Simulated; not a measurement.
# CH3 on W(110), longbridge start, 2x2 cell: photoemission fingerprints, part 2 of 4

Wanted: core-level shifts and unfolded surface bands for CH3 on W(110), longbridge start, 2x2 cell. Spin–orbit coupling is left out of the bands throughout.

DFT, PBE, plane-wave PAW, scalar-relativistic; PAW set soft_1.

So far, work function, upper face (eV): step 2 (the clean face) 4.85; step 3 (relaxation) 3.68.

## 4. Layer-resolved bands, DOS and potential

This is the main run. States are solved along the surface zone's path and weighed by where they lie along the normal, since photoemission sees the top layers. The cell holds 4 small cells, so the bands are unfolded.

Input file input.yaml:

```yaml
crystal:
  lattice:
    - [6.34, 0.0, 0.0]
    - [3.17, 4.4830569927, 0.0]
    - [0.0, 0.0, 23.1845854891]
  atoms:
    - { symbol: H, position: [0.4108253183, -0.0409122073, 0.7036655273] }
    - { symbol: H, position: [0.1297199139, -0.041004063, 0.7036620649] }
    - { symbol: H, position: [0.4409605331, 0.6176489387, 0.7124861964] }
    - { symbol: C, position: [0.3352347671, -0.1708493701, 0.6870335888] }
    - { symbol: W, position: [-0.0001889755, 0.0063005321, 0.6134351338] }
    - { symbol: W, position: [0.493869903, 0.0062495741, 0.6135104022] }
    - { symbol: W, position: [-0.0052921116, 0.5105332484, 0.6108943925] }
    - { symbol: W, position: [0.5037400283, 0.4925734551, 0.6134033569] }
    - { symbol: W, position: [0.7489198415, 0.5012333994, 0.5183466251] }
    - { symbol: W, position: [0.2500430076, 0.501071503, 0.5183944104] }
    - { symbol: W, position: [0.7478859054, 0.0040365203, 0.5172338073] }
    - { symbol: W, position: [0.2500395525, -0.0001108902, 0.517934945] }
    - { symbol: W, position: [0.0, 0.0, 0.42017264] }
    - { symbol: W, position: [0.5, 0.0, 0.42017264] }
    - { symbol: W, position: [0.0, 0.5, 0.42017264] }
    - { symbol: W, position: [0.5, 0.5, 0.42017264] }
    - { symbol: W, position: [0.75, 0.5, 0.323490795] }
    - { symbol: W, position: [0.25, 0.5, 0.323490795] }
    - { symbol: W, position: [0.75, 0.0, 0.323490795] }
    - { symbol: W, position: [0.25, 0.0, 0.323490795] }
kpoints:
  mp_grid: { grid: [8, 8, 1] }
scf:
  occupations: { method: fermi_dirac, width: 0.05 }
  n_extra_bands: 19
hamiltonian:
  xc: pbe
  pseudopotentials: { kind: paw, paw: { folder: soft_1 } }
output:
  forces: true
  write_potential: true
  volumetric_format: []
  dos:
    projected:
      site_lists:
        adsorbate: [0, 1, 2, 3]
        layer_1: [4, 5, 6, 7]
        layer_2: [8, 9, 10, 11]
        layer_3: [12, 13, 14, 15]
        other_layers: [16, 17, 18, 19]
    de: 0.05
    e_range: [-30, 12]
    method: { smearing: { sigma: 0.15, scheme: gaussian } }
  eigenstates:
    kpoints:
      - [0.0, 0.0, 0.0]
      - [-0.125, 0.0, 0.0]
      - [-0.25, 0.0, 0.0]
      - [-0.375, 0.0, 0.0]
      - [0.5, 0.0, 0.0]
      - [0.375, 0.0, 0.0]
      # [... 26 more points ...]
      - [-0.14285714, 0.14285714, 0.0]
      - [-0.07142857, 0.07142857, 0.0]
    e_range: [-8.0, 4.0]
    unfold:
      supercell_matrix: [[2, 0, 0], [0, 2, 0], [0, 0, 1]]
      layers:
        axis: 3
        edges: [0.150962, 0.434968, 0.435068, 0.565797, 0.565897, 0.885013]
efield:
  axis: 3
  dipole_correction: true
```

Run with:

```console
dft run input.yaml --threads 8 --pin off --max-ram 40960MiB --backend cuda --events-out ev --progress --plain --runs-dir out
```

Numbers of over 12 decimals in the logs are rounded to 6 here.

What it wrote:

```text
[...]
Crystal: 20 atoms, lattice volume = 658.966 Å³
Basis set: ecut = 420 eV, 12865 PW (Γ), exchange–correlation on 90×80×320 points (8 copies of the dense FFT grid, shifted against one another)
Bands: 135, of which v1, the nominal top of the filled ones, is band 116 counted from 1 (115 counted from 0)
Symmetry: 1 space group operations
[...]
k-points: 34 of 64 (time reversal used)
[...]
SCF iter   1: F=—  HF=-166471.089512 eV  |F-HF|=—  |Δ(HF+E_count)|=         —  Δρ=4.96e-2  dr2=5.00e1  ethr=3.10e-3  p=0.000 e·Å  D=4.66e-7 V/Å  ΔV_dip=-0.00 eV  dr2_dipole=1.81e0  V_vac-E_F(+/−)=6.99/6.99 eV  ⟨swp⟩=8.4  Hψ=21975  notcnv=0
[...]
SCF iter   6: F=—  HF=-166463.006982 eV  |F-HF|=—  |Δ(HF+E_count)|=   4.30e-3  Δρ=2.41e-4  dr2=1.03e-3  ethr=3.95e-6  p=0.197 e·Å  D=5.42e-2 V/Å  ΔV_dip=-1.26 eV  dr2_dipole=1.72e-5  V_vac-E_F(+/−)=3.70/4.96 eV  ⟨swp⟩=3.1  Hψ=8165  notcnv=0  defer=120
[...]
SCF 1 converged in 11 iterations: F = -166463.009222 eV  dr2 = 5.63e-8
[...]
SCF converged after 11 iterations
[...]
```

The job ended after 7.2 s (1 × NVIDIA GB200 with 8 threads of Arm Neoverse V2, shared host; peak memory 3.3 GiB).

Reading the cycles: dr2 is the Hartree energy of the density residual (eV), the measure of convergence; HF is the Harris–Foulkes estimate of the energy, which meets the free energy F at convergence.

This step gave:

```yaml
free_energy: -166463.0092 eV
energy_at_zero_smearing: -166462.9598 eV
smearing_term_ts: 0.09878 eV
fermi_energy: 6.329 eV
share_of_occupied_states_in_no_projected_shell: 0.0219 of the occupied states in the window
dos_at_the_fermi_level: 12.03 states/eV/cell
work_function_upper_face: 3.685 eV
work_function_lower_face: 4.918 eV
```

A(k,E), total over k along the path and E. Zero: Fermi level.

Values in eV⁻¹, 12 rows by 16 columns, each cell a mean:
```
0.82 1.48 1.89 2.08 2.41 3.25 2.96 0.67 1.72 1.88 2.36 3.13 2.35 1.26 0.91 1.49
1.27 0.61 1.27 1.54 3.76 2.45 1.56 1.12 0.87 1.20 1.45 2.67 1.82 1.56 1.41 1.61
0.69 0.64 1.97 2.18 3.34 2.11 0.34 1.00 0.48 2.19 2.42 1.44 0.76 2.18 2.35 0.62
1.78 1.84 2.78 4.17 4.34 1.63 1.46 1.60 2.09 3.03 4.12 3.46 2.34 1.45 1.58 1.85
1.10 3.32 3.65 2.43 2.96 1.31 1.00 1.35 3.75 3.39 2.52 3.52 2.33 1.73 2.33 1.17
2.51 3.43 1.93 1.57 1.37 1.87 1.61 2.73 3.26 1.75 1.57 2.42 3.68 2.57 2.47 2.34
2.35 0.93 1.06 1.07 0.45 1.43 1.12 2.15 0.78 1.12 0.97 0.47 1.92 2.99 3.21 2.48
1.54 1.48 0.29 0.16 0.90 2.38 2.46 1.53 1.26 0.23 0.17 1.10 2.17 3.74 2.39 1.83
1.19 1.05 0.98 0.28 1.33 2.02 2.09 1.18 1.16 0.70 0.39 1.12 1.70 0.64 1.24 1.30
2.24 1.41 1.35 1.42 1.05 1.15 2.07 2.23 1.13 1.48 1.44 1.05 0.69 0.19 0.26 1.85
0.31 0.83 0.82 1.01 0.83 0.41 0.26 0.32 0.97 0.80 0.99 0.97 0.17 0.13 0.12 0.24
0.67 0.95 1.05 1.34 1.00 0.60 0.68 0.66 0.97 1.17 1.25 0.90 0.58 0.59 0.60 0.67
```
Columns: k along the path (Å⁻¹) from 0 to 6.15 (not evenly spaced); rows upwards: E (eV) from -7.7 to 1.40.

A(k,E), top over k along the path and E. Zero: Fermi level.

Ten even steps from '0' (0.05 eV⁻¹) to '9' (1.51 eV⁻¹), each cell a mean:
```
012353251456301245224554211121
100213444645310121347533211121
410212256841541121322643221334
120132128423022023121423332331
022024337431003003335200134430
111143377840001115235211766511
324335896333331543686744433323
123878756101223587777965123331
124653343311112565323364244421
135433332331124543333345355442
554321110111255431111256631235
431111100221143111110012343344
100000000131110100000012234411
122100001334312210000131344231
532200001245652220000202420225
222110011123223211001122001111
111111012212311121001211100121
222121121011122212112120000012
010213322000001111431200000000
001110110000000111011000000000
332232222123432223223113322333
333324433433333332443343234333
```
Columns: k along the path (Å⁻¹) from 0 to 6.15 (not evenly spaced); rows upwards: E (eV) from -7.7 to 1.40.

A(k,E), middle over k along the path and E. Zero: Fermi level.

Values in eV⁻¹, 12 rows by 16 columns, each cell a mean:
```
0.20 0.42 0.60 0.62 0.65 1.02 0.94 0.18 0.51 0.56 0.69 0.89 0.74 0.44 0.29 0.39
0.22 0.14 0.34 0.39 0.91 0.64 0.37 0.19 0.22 0.32 0.38 0.70 0.34 0.35 0.34 0.29
0.14 0.10 0.55 0.73 0.77 0.45 0.09 0.17 0.10 0.64 0.78 0.37 0.17 0.26 0.28 0.13
0.73 0.28 0.70 1.31 1.32 0.34 0.41 0.66 0.28 0.83 1.26 0.75 0.52 0.20 0.27 0.75
0.35 1.07 1.18 0.69 1.15 0.53 0.33 0.44 1.19 1.08 0.76 1.28 0.57 0.48 0.63 0.38
0.67 1.32 0.64 0.43 0.58 0.72 0.67 0.75 1.31 0.53 0.47 0.97 1.08 0.72 0.90 0.62
0.99 0.40 0.49 0.49 0.15 0.34 0.40 0.92 0.33 0.52 0.44 0.17 0.77 1.15 1.30 1.02
0.37 0.45 0.08 0.04 0.31 0.76 0.39 0.38 0.39 0.07 0.04 0.40 0.97 1.82 1.05 0.43
0.27 0.27 0.27 0.07 0.39 0.89 0.86 0.26 0.31 0.19 0.10 0.32 0.73 0.28 0.60 0.45
1.13 0.51 0.39 0.36 0.30 0.51 1.06 1.11 0.35 0.41 0.38 0.30 0.31 0.04 0.07 0.95
0.10 0.36 0.21 0.32 0.26 0.17 0.07 0.12 0.38 0.22 0.30 0.34 0.05 0.02 0.02 0.07
0.04 0.26 0.18 0.24 0.27 0.04 0.04 0.04 0.28 0.20 0.21 0.22 0.03 0.02 0.02 0.03
```
Columns: k along the path (Å⁻¹) from 0 to 6.15 (not evenly spaced); rows upwards: E (eV) from -7.7 to 1.40.

A(k,E), bottom over k along the path and E. Zero: Fermi level.

Ten even steps from '_' (0.01 eV⁻¹) to '@' (2.56 eV⁻¹), each cell a mean:
```
____--::==::::++::==++##==____--::++..::==++====::::..__::..
==____==__::======##++++==--__..--__--==**++====::..::..::==
::::__....::::==%%**==..----..__::..::::..++++==--..__--==::
__..__..==::::::##--::::____..__::--..::..++....--++------__
__--..__::==----==**--______==____--==--**..____::++##++..__
..__::..==----####@@==____..__::..++----**..__..##....::__..
--::==++--**@@@@%%::::------..++++--##%%##@@****::::::::::--
..----####%%##++%%..__......----##%%%%######++==....------..
__..++++++--::----==......__::**++==::::----++==::----==::__
..--++++==------::==--::....--++==--------++++**==++++==--..
****++==::..::..__..::::--****++==::....::::****++--::--==**
++==....::::::____::::..::++--....::::::____..--==++**==++++
..________________..--......________________..::--==++==....
....::____________----==--......__________..--::==**++::--..
++==----________--::==++**++==--::________::..--++::..----++
......::::______....----........--..______--::::______..::..
........::..__::::....----........--____==....__________::..
==--::....==----..__::::--==--::....==--::__::__________..--
____....__..--....____________....__::--__::________________
____..__..____..__..__________......____......______________
______......__....______________....____..__________________
__________::::....__________________::::....________________
```
Columns: k along the path (Å⁻¹) from 0 to 6.15 (not evenly spaced); rows upwards: E (eV) from -7.7 to 1.40.

Peaks of A(k,E) at the labelled points: for each region the eleven nearest the zero at most, each over 6 % of that point's highest, less those above the energy where the solved bands run out; weight and spread sum the levels within three half widths or 0.3 eV, so near peaks share levels. Peaks of the spectral function, the first 40 of 179 rows:

| point | weight on | E (eV) | A (1/eV) | weight near the peak | rms spread of levels (eV) |
| --- | --- | --- | --- | --- | --- |
| (½,0) | total | -2.92 | 4.728 | 1.498 | 0.042 |
| (½,0) | total | -2.38 | 1.179 | 0.262 | 0 |
| (½,0) | total | -1.88 | 0.857 | 0.265 | 0.123 |
| (½,0) | total | -1.34 | 3.212 | 1.5 | 0.096 |
| (½,0) | total | -0.96 | 1.594 | 0.843 | 0.118 |
| (½,0) | total | -0.28 | 0.49 | 0.096 | 0 |
| (½,0) | total | 0.48 | 2.387 | 1.382 | 0.143 |
| (½,0) | total | 0.76 | 3.207 | 1.594 | 0.144 |
| (½,0) | top | -4.58 | 1.436 | 0.484 | 0.035 |
| (½,0) | top | -3.58 | 0.574 | 0.384 | 0.112 |
| (½,0) | top | -3.34 | 1.053 | 0.453 | 0.125 |
| (½,0) | top | -2.92 | 1.299 | 0.43 | 0.044 |
| (½,0) | top | -2.38 | 0.449 | 0.113 | 0 |
| (½,0) | top | -1.9 | 0.302 | 0.101 | 0.12 |
| (½,0) | top | -1.34 | 0.726 | 0.334 | 0.097 |
| (½,0) | top | -0.96 | 0.368 | 0.185 | 0.124 |
| (½,0) | top | -0.28 | 0.228 | 0.054 | 0 |
| (½,0) | top | 0.46 | 1.314 | 0.481 | 0.088 |
| (½,0) | middle | -5.18 | 0.242 | 0.04 | 0.086 |
| (½,0) | middle | -4.64 | 0.939 | 0.318 | 0.04 |
| (½,0) | middle | -4.2 | 0.206 | 0.025 | 0 |
| (½,0) | middle | -3.34 | 2.468 | 0.999 | 0.107 |
| (½,0) | middle | -2.92 | 1.059 | 0.308 | 0.044 |
| (½,0) | middle | -2.38 | 0.314 | 0.067 | 0 |
| (½,0) | middle | -1.88 | 0.227 | 0.06 | 0.124 |
| (½,0) | middle | -1.32 | 1.4 | 0.654 | 0.092 |
| (½,0) | middle | 0.48 | 0.422 | 0.234 | 0.143 |
| (½,0) | middle | 0.76 | 0.587 | 0.276 | 0.145 |
| (½,0) | bottom | -5.16 | 0.43 | 0.092 | 0.071 |
| (½,0) | bottom | -4.64 | 2.562 | 0.856 | 0.033 |
| (½,0) | bottom | -3.32 | 2.14 | 0.852 | 0.095 |
| (½,0) | bottom | -2.92 | 2.369 | 0.759 | 0.04 |
| (½,0) | bottom | -2.38 | 0.414 | 0.082 | 0 |
| (½,0) | bottom | -1.88 | 0.328 | 0.105 | 0.125 |
| (½,0) | bottom | -1.36 | 1.121 | 0.556 | 0.128 |
| (½,0) | bottom | -0.96 | 0.669 | 0.309 | 0.119 |
| (½,0) | bottom | 0.76 | 2.16 | 0.822 | 0.107 |
| Γ | total | -2.7 | 3.362 | 1.005 | 0.041 |
| Γ | total | -1.88 | 4.476 | 1.909 | 0.115 |
| Γ | total | -1.62 | 4.498 | 3.871 | 0.198 |

The DOS has structure finer than the step of the table below, so its rows give means over 0.5 eV, whole bins alone (the curve runs from -16.0 to 1.18 eV). Peaks (eV: height): total -7.33: 10.9, -4.42: 18.3, -3.02: 23.1, -1.93: 22.3; W 5d -4.42: 14.7, -3.02: 22.0, -1.93: 19.5; W 6s -7.42: 2.05, -5.72: 4.26, -1.43: 1.85; W 6p* -4.42: 0.366, -1.43: 0.960, 0.07: 1.18, 0.47: 1.21; C 2p -7.33: 4.87.

* holds the states left over by the projection beside any projected weight of its own. Table of DOS by E, zero at the Fermi level; means over each step; values in states/eV/cell:

| E (eV) | total | W 5d | W 6s | W 6p* | C 2p | H 1s | C 2s |
| --- | --- | --- | --- | --- | --- | --- | --- |
| -15.0 | 0 | 0 | 0 | 0 | 0 | 0 | 0 |
| -14.5 | 0.221 | 0.0102 | 0.00985 | 0.00123 | 0.00166 | 0.0793 | 0.115 |
| -14.0 | 3.74 | 0.174 | 0.164 | 0.0213 | 0.0284 | 1.35 | 1.95 |
| -13.5 | 0.0350 | 0.00163 | 0.00150 | 2.0e-4 | 2.7e-4 | 0.0126 | 0.0182 |
| -13.0 | 0 | 0 | 0 | 0 | 0 | 0 | 0 |
| -12.5 | 0 | 0 | 0 | 0 | 0 | 0 | 0 |
| -12.0 | 0 | 0 | 0 | 0 | 0 | 0 | 0 |
| -11.5 | 0 | 0 | 0 | 0 | 0 | 0 | 0 |
| -11.0 | 0 | 0 | 0 | 0 | 0 | 0 | 0 |
| -10.5 | 0 | 0 | 0 | 0 | 0 | 0 | 0 |
| -10.0 | 0 | 0 | 0 | 0 | 0 | 0 | 0 |
| -9.5 | 0.00404 | 0 | 0.00392 | 4.7e-5 | 2.4e-5 | 1.8e-5 | 1.1e-5 |
| -9.0 | 0.460 | 0.00280 | 0.445 | 0.00650 | 0.00321 | 0.00215 | 0.00109 |
| -8.5 | 0.851 | 0.0115 | 0.803 | 0.0172 | 0.0114 | 0.00623 | 0.00151 |
| -8.0 | 1.22 | 0.0524 | 0.953 | 0.0316 | 0.118 | 0.0663 | 0.00129 |
| -7.5 | 7.25 | 0.635 | 1.76 | 0.157 | 2.96 | 1.74 | 0.00450 |
| -7.0 | 3.82 | 0.387 | 1.66 | 0.0958 | 1.06 | 0.612 | 0.00178 |
| -6.5 | 3.23 | 0.676 | 2.15 | 0.0968 | 0.226 | 0.0717 | 5.4e-4 |
| -6.0 | 6.78 | 3.05 | 3.03 | 0.144 | 0.455 | 0.0914 | 0.00170 |
| -5.5 | 10.9 | 6.67 | 3.31 | 0.192 | 0.582 | 0.106 | 0.00843 |
| -5.0 | 11.6 | 8.37 | 2.62 | 0.219 | 0.329 | 0.0685 | 0.0115 |
| -4.5 | 16.2 | 12.8 | 2.72 | 0.323 | 0.207 | 0.0830 | 0.00980 |
| -4.0 | 12.2 | 10.3 | 1.34 | 0.270 | 0.245 | 0.0651 | 0.0156 |
| -3.5 | 13.0 | 12.0 | 0.410 | 0.268 | 0.241 | 0.0401 | 0.0200 |
| -3.0 | 22.2 | 21.2 | 0.440 | 0.462 | 0.122 | 0.0377 | 0.0120 |
| -2.5 | 21.4 | 19.6 | 0.942 | 0.656 | 0.134 | 0.0479 | 0.0142 |
| -2.0 | 20.5 | 18.0 | 1.47 | 0.818 | 0.156 | 0.0496 | 0.0182 |
| -1.5 | 20.2 | 17.4 | 1.72 | 0.909 | 0.112 | 0.0631 | 0.0198 |
| -1.0 | 13.3 | 11.0 | 1.48 | 0.743 | 0.0620 | 0.0709 | 0.0213 |
| -0.5 | 11.0 | 8.82 | 1.14 | 0.824 | 0.0580 | 0.0903 | 0.0229 |
| 0.0 | 11.7 | 9.52 | 0.970 | 1.05 | 0.0875 | 0.0791 | 0.0186 |
| 0.5 | 12.9 | 10.9 | 0.713 | 1.08 | 0.0787 | 0.0669 | 0.0157 |

Sums over each group's atoms; a table of it gives point samples, which can step over narrow peaks. The DOS of the group by E, zero at the Fermi level; 7 of 11 lines; values in states/eV:

| E (eV) | other layers: W 5d | layer 1: W 5d | layer 3: W 5d | layer 2: W 5d | other layers: W 6s | layer 1: W 6s | adsorbate: C 2p |
| --- | --- | --- | --- | --- | --- | --- | --- |
| -15 | 0 | 0 | 0 | 0 | 0 | 0 | 0 |
| -14 | 0 | 0.240 | 1.1e-5 | 0.00166 | 3.1e-6 | 0.225 | 0.0395 |
| -13 | 0 | 0 | 0 | 0 | 0 | 0 | 0 |
| -12 | 0 | 0 | 0 | 0 | 0 | 0 | 0 |
| -11 | 0 | 0 | 0 | 0 | 0 | 0 | 0 |
| -10 | 0 | 0 | 0 | 0 | 0 | 0 | 0 |
| -9 | 3.5e-4 | 5.9e-4 | 1.0e-3 | 0.00106 | 0.0515 | 0.0561 | 0.00356 |
| -8 | 0.00797 | 0.0207 | 0.00822 | 0.00831 | 0.0846 | 0.156 | 0.0686 |
| -7 | 0.0357 | 0.144 | 0.0608 | 0.0775 | 0.308 | 0.276 | 0.679 |
| -6 | 0.340 | 0.617 | 0.834 | 0.915 | 0.626 | 0.560 | 0.457 |
| -5 | 1.00 | 1.53 | 3.05 | 2.90 | 0.723 | 0.573 | 0.317 |
| -4 | 2.11 | 2.48 | 2.91 | 2.94 | 0.466 | 0.531 | 0.255 |
| -3 | 4.56 | 4.21 | 6.63 | 6.40 | 0.162 | 0.119 | 0.125 |
| -2 | 5.36 | 5.42 | 3.99 | 4.10 | 0.401 | 0.445 | 0.178 |
| -1 | 3.91 | 3.66 | 1.59 | 1.57 | 0.809 | 0.484 | 0.0575 |
| 0 | 3.46 | 3.00 | 1.67 | 1.51 | 0.458 | 0.257 | 0.0959 |
| 1 | 4.05 | 3.58 | 3.60 | 3.56 | 0.203 | 0.141 | 0.0716 |

This run's widths, added to any smearing of the DOS itself: Gaussian 0.15 eV, Lorentzian 0.2 eV plus 0.08 an eV of depth. Intensity against binding energy, zero at the Fermi level; values in % of the maximum within 13 eV:

| binding energy (eV) | 21.2 eV | 60 eV | 1486.7 eV | 5414.7 eV |
| --- | --- | --- | --- | --- |
| -1.0 | 2.86 | 2.92 | 2.86 | 2.92 |
| -0.5 | 5.18 | 5.28 | 5.20 | 5.31 |
| 0.0 | 29.3 | 29.7 | 29.6 | 30.3 |
| 0.5 | 50.0 | 51.0 | 50.5 | 51.7 |
| 1.0 | 63.1 | 64.6 | 63.7 | 65.0 |
| 1.5 | 89.0 | 90.0 | 89.9 | 91.2 |
| 2.0 | 95.2 | 96.7 | 95.3 | 96.0 |
| 2.5 | 99.3 | 99.6 | 99.3 | 99.4 |
| 3.0 | 98.1 | 97.1 | 98.0 | 97.7 |
| 3.5 | 69.7 | 70.0 | 69.0 | 69.1 |
| 4.0 | 58.8 | 59.7 | 58.6 | 59.8 |
| 4.5 | 59.0 | 59.5 | 59.5 | 61.8 |
| 5.0 | 45.9 | 47.1 | 46.0 | 48.6 |
| 5.5 | 35.3 | 37.4 | 34.9 | 38.0 |
| 6.0 | 22.2 | 24.7 | 21.6 | 24.6 |
| 6.5 | 12.9 | 15.7 | 11.3 | 13.8 |
| 7.0 | 13.0 | 18.3 | 7.54 | 9.56 |
| 7.5 | 14.0 | 20.9 | 5.98 | 7.68 |
| 8.0 | 6.48 | 9.39 | 3.68 | 4.96 |
| 8.5 | 3.21 | 4.45 | 2.46 | 3.42 |
| 9.0 | 2.01 | 2.72 | 1.73 | 2.34 |
| 9.5 | 1.43 | 1.92 | 1.23 | 1.52 |
| 10.0 | 1.09 | 1.51 | 0.954 | 1.11 |
| 10.5 | 0.878 | 1.28 | 0.789 | 0.885 |
| 11.0 | 0.727 | 1.17 | 0.680 | 0.742 |
| 11.5 | - | 1.17 | 0.609 | 0.645 |
| 12.0 | - | 1.29 | 0.574 | 0.584 |
| 12.5 | - | 1.65 | 0.586 | 0.562 |
| 13.0 | - | 2.56 | 0.690 | 0.604 |
| 13.5 | - | 4.75 | 1.000 | 0.781 |
| 14.0 | - | 7.30 | 1.37 | 1.000 |
| 14.5 | - | 5.30 | 1.04 | 0.776 |
| 15.0 | - | 2.72 | 0.617 | 0.498 |
| 15.5 | - | 1.54 | 0.417 | 0.361 |
| 16.0 | - | 0.999 | 0.319 | 0.291 |

Maxima picked by a test of local sharpness, so broad peaks and shoulders can be missing; peaks within 0.45 eV of a curve's cut are left out. Valence peaks, by row:

| photon energy (eV) | binding energy (eV) | height (% of the maximum within 13 eV) | main shell | its share (%) |
| --- | --- | --- | --- | --- |
| 21.2 | 7.3 | 15.25 | C 2p | 45.33 |
| 21.2 | 4.35 | 60.55 | W 5d | 97.18 |
| 21.2 | 2.65 | 100 | W 5d | 98.94 |
| 21.2 | 1.95 | 95.52 | W 5d | 98.73 |
| 60 | 14.05 | 7.357 | C 2s | 75.6 |
| 60 | 7.35 | 22.68 | C 2p | 62.41 |
| 60 | 4.3 | 61.1 | W 5d | 94.67 |
| 60 | 2.6 | 100 | W 5d | 98.05 |
| 60 | 1.9 | 97.09 | W 5d | 97.75 |
| 1487 | 4.35 | 60.92 | W 5d | 96.56 |
| 1487 | 2.65 | 100 | W 5d | 98.95 |
| 1487 | 1.9 | 95.66 | W 5d | 98.21 |
| 5415 | 4.35 | 62.93 | W 5d | 92.08 |
| 5415 | 2.6 | 100 | W 5d | 97.46 |
| 5415 | 1.9 | 96.51 | W 5d | 95.87 |

(Continued in part 3 of 4.)

[Logs are printed without paths, hosts, clocks, repeated set-up lines and the standing remarks that a program may print on its own settings, such as how far it seeks lower states.]

[Hosts, paths, dates, database ids (printed as entryN), source tags and the programs' standing remarks are cut or masked in the printed files.]

[Maps of the electrostatic potential energy from the program leave out the sawtooth potential of an applied field or a dipole correction, so their vacuum need not be flat; work functions include it.]
